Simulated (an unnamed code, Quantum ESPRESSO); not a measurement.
# Ru(0001) under a row of overlayers, part 3 of 9

Wanted: work-function changes of Ru(0001) along a row of adsorbates.

Quantum ESPRESSO 7.5; plane-wave DFT, PBE, GBRV ultrasoft pseudopotentials; geometry by the unnamed code with PAW datasets.

So far. Step 3 (Ground state, clean face): The run needed 25 iterations to bring the estimated error under 1e-07 Ry; the largest force on any atom, held or free, is 0.49 eV/Å. Step 3 (Ground state, clean face): Inside the slab this potential holds the local part of the pseudopotentials, which can be repulsive at the nuclei; only its value in the vacuum has a meaning of its own.

## (4) Projected density of states, clean face

Projections on atomic orbitals tell which layers and orbitals hold the states near the zero of energy.

Input file clean.pdos.in:

```
&projwfc
  prefix = 'clean.esm'
  outdir = './out'
  filpdos = 'clean.pdos'
  Emin = -13.086
  Emax = -1.086
  DeltaE = 0.1
  ngauss = 0
  degauss = 0.01
/
```

On the command line:

```
OMP_NUM_THREADS=1 mpirun -n 4 projwfc.x -in clean.pdos.in > clean.pdos.out
```

Numbers of over 12 decimals in the logs are rounded to 6 here.

Log:

```text
[banner, memory and clock lines left out]
Program PROJWFC v.7.5 starts

          URL

     ./out/clean.esm.save/

     IMPORTANT: XC functional enforced from input :
     Exchange-correlation= PBE
                           (   1   4   3   4   0   0   0)
     Any further DFT definition will be discarded
     Please, verify this is what you really want

     negative rho (up, down):  3.154E-01 0.000E+00

     Gaussian broadening (read from input): ngauss,degauss=   0    0.010000

     Calling projwave ....
     one sub-group per band group will be used

     linear algebra parallelized on   4 procs

  Problem Sizes
  natomwfc =           52
  nx       =           26
  nbnd     =           38
  nkstot   =           19
  npwx     =         1060
  nkb      =           72

     Atomic states used for projection
     (read from pseudopotential files):

     state #   1: atom   1 (Ru ), wfc  1 (l=0 m= 1)
     state #   2: atom   1 (Ru ), wfc  2 (l=1 m= 1)
     state #   3: atom   1 (Ru ), wfc  2 (l=1 m= 2)
     state #   4: atom   1 (Ru ), wfc  2 (l=1 m= 3)
     state #   5: atom   1 (Ru ), wfc  3 (l=2 m= 1)
     state #   6: atom   1 (Ru ), wfc  3 (l=2 m= 2)
     state #   7: atom   1 (Ru ), wfc  3 (l=2 m= 3)
     state #   8: atom   1 (Ru ), wfc  3 (l=2 m= 4)
     state #   9: atom   1 (Ru ), wfc  3 (l=2 m= 5)
     state #  10: atom   1 (Ru ), wfc  4 (l=0 m= 1)
     state #  11: atom   1 (Ru ), wfc  5 (l=1 m= 1)
     state #  12: atom   1 (Ru ), wfc  5 (l=1 m= 2)
     state #  13: atom   1 (Ru ), wfc  5 (l=1 m= 3)
     state #  14: atom   2 (Ru ), wfc  1 (l=0 m= 1)
     state #  15: atom   2 (Ru ), wfc  2 (l=1 m= 1)
     state #  16: atom   2 (Ru ), wfc  2 (l=1 m= 2)
     state #  17: atom   2 (Ru ), wfc  2 (l=1 m= 3)
     state #  18: atom   2 (Ru ), wfc  3 (l=2 m= 1)
     state #  19: atom   2 (Ru ), wfc  3 (l=2 m= 2)
     state #  20: atom   2 (Ru ), wfc  3 (l=2 m= 3)
     state #  21: atom   2 (Ru ), wfc  3 (l=2 m= 4)
     state #  22: atom   2 (Ru ), wfc  3 (l=2 m= 5)
     state #  23: atom   2 (Ru ), wfc  4 (l=0 m= 1)
     state #  24: atom   2 (Ru ), wfc  5 (l=1 m= 1)
     state #  25: atom   2 (Ru ), wfc  5 (l=1 m= 2)
     state #  26: atom   2 (Ru ), wfc  5 (l=1 m= 3)
     state #  27: atom   3 (Ru ), wfc  1 (l=0 m= 1)
     state #  28: atom   3 (Ru ), wfc  2 (l=1 m= 1)
     state #  29: atom   3 (Ru ), wfc  2 (l=1 m= 2)
     state #  30: atom   3 (Ru ), wfc  2 (l=1 m= 3)
     state #  31: atom   3 (Ru ), wfc  3 (l=2 m= 1)
     state #  32: atom   3 (Ru ), wfc  3 (l=2 m= 2)
     state #  33: atom   3 (Ru ), wfc  3 (l=2 m= 3)
     state #  34: atom   3 (Ru ), wfc  3 (l=2 m= 4)
     state #  35: atom   3 (Ru ), wfc  3 (l=2 m= 5)
     state #  36: atom   3 (Ru ), wfc  4 (l=0 m= 1)
     state #  37: atom   3 (Ru ), wfc  5 (l=1 m= 1)
     state #  38: atom   3 (Ru ), wfc  5 (l=1 m= 2)
     state #  39: atom   3 (Ru ), wfc  5 (l=1 m= 3)
     state #  40: atom   4 (Ru ), wfc  1 (l=0 m= 1)
     state #  41: atom   4 (Ru ), wfc  2 (l=1 m= 1)
     state #  42: atom   4 (Ru ), wfc  2 (l=1 m= 2)
     state #  43: atom   4 (Ru ), wfc  2 (l=1 m= 3)
     state #  44: atom   4 (Ru ), wfc  3 (l=2 m= 1)
     state #  45: atom   4 (Ru ), wfc  3 (l=2 m= 2)
     state #  46: atom   4 (Ru ), wfc  3 (l=2 m= 3)
     state #  47: atom   4 (Ru ), wfc  3 (l=2 m= 4)
     state #  48: atom   4 (Ru ), wfc  3 (l=2 m= 5)
     state #  49: atom   4 (Ru ), wfc  4 (l=0 m= 1)
     state #  50: atom   4 (Ru ), wfc  5 (l=1 m= 1)
     state #  51: atom   4 (Ru ), wfc  5 (l=1 m= 2)
     state #  52: atom   4 (Ru ), wfc  5 (l=1 m= 3)

[... projections of each state ...]
Lowdin Charges:

     Atom #   1: total charge =  15.9681, s =  2.3630,
     Atom #   1: total charge =  15.9681, p =  6.9116, pz=  2.2386, px=  2.3365, py=  2.3365,
     Atom #   1: total charge =  15.9681, d =  6.6935, dz2=  1.2751, dxz=  1.3880, dyz=  1.3880, dx2-y2=  1.3212, dxy=  1.3212,
     Atom #   2: total charge =  15.9885, s =  2.3084,
     Atom #   2: total charge =  15.9885, p =  7.0565, pz=  2.3595, px=  2.3485, py=  2.3485,
     Atom #   2: total charge =  15.9885, d =  6.6235, dz2=  1.3326, dxz=  1.3103, dyz=  1.3103, dx2-y2=  1.3352, dxy=  1.3352,
     Atom #   3: total charge =  15.9872, s =  2.3057,
     Atom #   3: total charge =  15.9872, p =  7.0589, pz=  2.3620, px=  2.3485, py=  2.3485,
     Atom #   3: total charge =  15.9872, d =  6.6226, dz2=  1.3349, dxz=  1.3079, dyz=  1.3079, dx2-y2=  1.3360, dxy=  1.3360,
     Atom #   4: total charge =  15.9683, s =  2.3592,
     Atom #   4: total charge =  15.9683, p =  6.9128, pz=  2.2387, px=  2.3371, py=  2.3371,
     Atom #   4: total charge =  15.9683, d =  6.6963, dz2=  1.2759, dxz=  1.3869, dyz=  1.3869, dx2-y2=  1.3233, dxy=  1.3233,
     Spilling Parameter:   0.0014

Note: The following floating-point exceptions are signalling: IEEE_DIVIDE_BY_ZERO IEEE_UNDERFLOW_FLAG
Note: The following floating-point exceptions are signalling: IEEE_DIVIDE_BY_ZERO IEEE_UNDERFLOW_FLAG
Note: The following floating-point exceptions are signalling: IEEE_DIVIDE_BY_ZERO IEEE_UNDERFLOW_FLAG
Note: The following floating-point exceptions are signalling: IEEE_DIVIDE_BY_ZERO IEEE_UNDERFLOW_FLAG
```

This step gave:

```
spilling of the projection : 0.0014
```

Projected DOS an atom over height of the atomic layer and energy from the Fermi level. Columns are the atomic layers from the bottom up.

Ten even steps from '_' (0.00 states/eV) to '@' (2.38 states/eV), each cell a mean:
```
##****##
++====++
**----++
##----**
++::::==
++==--++
%%**++%%
@@****@@
**++++**
**####**
--====--
========
==**++==
******++
--======
::##%%--
..++**::
__..::__
________
________
________
________
```
Columns: height of the atomic layer (Å) from -3.19 to 3.19; rows upwards: energy from the Fermi level (eV) from -8.00 to 1.10.

The atomic orbitals miss 0.1 % of the occupied states; for empty states the projections can miss much more.

## (5) Geometry from the unnamed code, Si overlayer

Level of this step: plane-wave DFT, PBE, unnamed-code PAW (unnamed code).

System of this step: Ru(0001), 4 layers, one monolayer of Si on fcc sites. The cell holds 5 atoms: 4 Ru and 1 Si. Cell: a = 2.700 Å, b = 2.700 Å, c = 25.415 Å, α = 90.0°, β = 90.0°, γ = 60.0°. It derives from Ru. Vacuum lies along c.

Input file input.yaml:

```yaml
crystal:
  lattice:
    - [2.7, 0.0, 0.0]
    - [1.35, 2.3382685902, 0.0]
    - [0.0, 0.0, 25.4152]
  atoms:
    - { symbol: Ru, position: [0.6666666667, 0.6666666667, 0.3265762221] }
    - { symbol: Ru, position: [0.0, 0.0, 0.4107148478] }
    - { symbol: Ru, position: [0.6666666667, 0.6666666667, 0.4948534735] }
    - { symbol: Ru, position: [0.0, 0.0, 0.5789920992] }
    - { symbol: Si, position: [0.3333333333, 0.3333333333, 0.6593871858] }
kpoints:
  mp_grid: { grid: [12, 12, 1] }
hamiltonian:
  xc: pbe
scf:
  occupations: { method: fermi_dirac, width: 0.1 }
  convergence: { dr2_threshold: 1.0e-08 }
efield:
  axis: 3
  dipole_correction: true
  ramp_position: 0.97
  ramp_width: 0.04
relax:
  f_tol: 0.01
  constraints: [{ sites: [0, 1] }]
output:
  write_potential: true
  write_density: true
  volumetric_format: npy
```

On the command line:

```
dft run input.yaml --threads 4 --pin off --max-ram 8192MiB --backend cpu --events-out ev --progress --plain --runs-dir out
```

Log:

```text
[...]
Crystal: 5 atoms, lattice volume = 160.454 Å³
Basis set: ecut = 420 eV, 3199 PW (Γ), exchange–correlation on 40×40×360 points (8 copies of the dense FFT grid, shifted against one another)
Bands: 41, of which v1, the nominal top of the filled ones, is band 34 counted from 1 (33 counted from 0)
Symmetry: 6 space group operations
[...]
F+E_penalty+E_count = -24149.20000042 eV   max|allowed force component| = 8.289e-3 eV/Å
  atoms:
    - { symbol: Ru, position: [0.666667, 0.666667, 0.3265762221] }
    - { symbol: Ru, position: [-1.850371707762447e-17, -1.8503717077624474e-17, 0.4107148478] }
    - { symbol: Ru, position: [0.666667, 0.666667, 0.494261] }
[...]
- { symbol: Si, position: [0.333333, 0.333333, 0.660057] }
[key lines of the parts left out:]
SCF converged after 6 iterations
Free energy (F): -24149.200000 eV
Fermi energy:    6.047689 eV
Dipole field:    D = 0.001616 V/Å  (p = 0.001433 e·Å, saw-weighted, corrected)
Work function:   Φ+ = 5.0205 eV   Φ− = 5.0616 eV
```

Elapsed: 11 s, on 4 threads; peak memory 0.42 GiB; 43 s of CPU time.

Step by step:

| step | energy less that of the first step (eV) | largest force component (eV/Å) |
| --- | --- | --- |
| 1 | 0.0000 | 0.4175 |
| 2 | -0.0070 | 0.1223 |
| 3 | -0.0085 | 0.0321 |
| 4 | -0.0085 | 0.0083 |

Forces are held to the 6 operations that the run works with; a distortion that breaks them can't arise in this run.

The atoms that moved most (Å):

| atom | dx | dy | dz | length |
| --- | --- | --- | --- | --- |
| Ru4 | 0.000 | 0.000 | 0.031 | 0.031 |
| Si5 | 0.000 | 0.000 | 0.017 | 0.017 |
| Ru3 | 0.000 | 0.000 | -0.015 | 0.015 |

The relaxed structure:

```xyz
5
Lattice="2.7000 0.0000 0.0000 1.3500 2.3383 0.0000 0.0000 0.0000 25.4152" Properties=species:S:1:pos:R:3
Ru    2.7000    1.5588    8.3000
Ru    0.0000    0.0000   10.4384
Ru    2.7000    1.5588   12.5617
Ru    0.0000    0.0000   14.7466
Si    1.3500    0.7794   16.7755
```

The relaxation lowers the energy by 2 meV an atom. Held were the atoms numbered 1 and 2; the forces quoted are those on the free ones.

Read from the output:

| Property | Result |
| --- | --- |
| free energy | -24149.2000 eV |
| energy at zero smearing | -24149.1348 eV |
| smearing term TS | 0.1305 eV |
| Fermi energy | 6.048 eV |
| work function of the upper face | 5.021 eV |
| work function of the lower face | 5.062 eV |
| dipole along the normal | 0.001433 e·Å |

[end of part 3 of 9]

[Logs are printed without paths, hosts, clocks, repeated set-up lines and the standing remarks that a program may print on its own settings, such as how far it seeks lower states.]

[Hosts, paths, dates, database ids (printed as entryN), source tags and the programs' standing remarks are cut or masked in the printed files.]

[Maps of the electrostatic potential energy from the unnamed code leave out the sawtooth potential of an applied field or a dipole correction, so their vacuum need not be flat; planar profiles and work functions include it.]
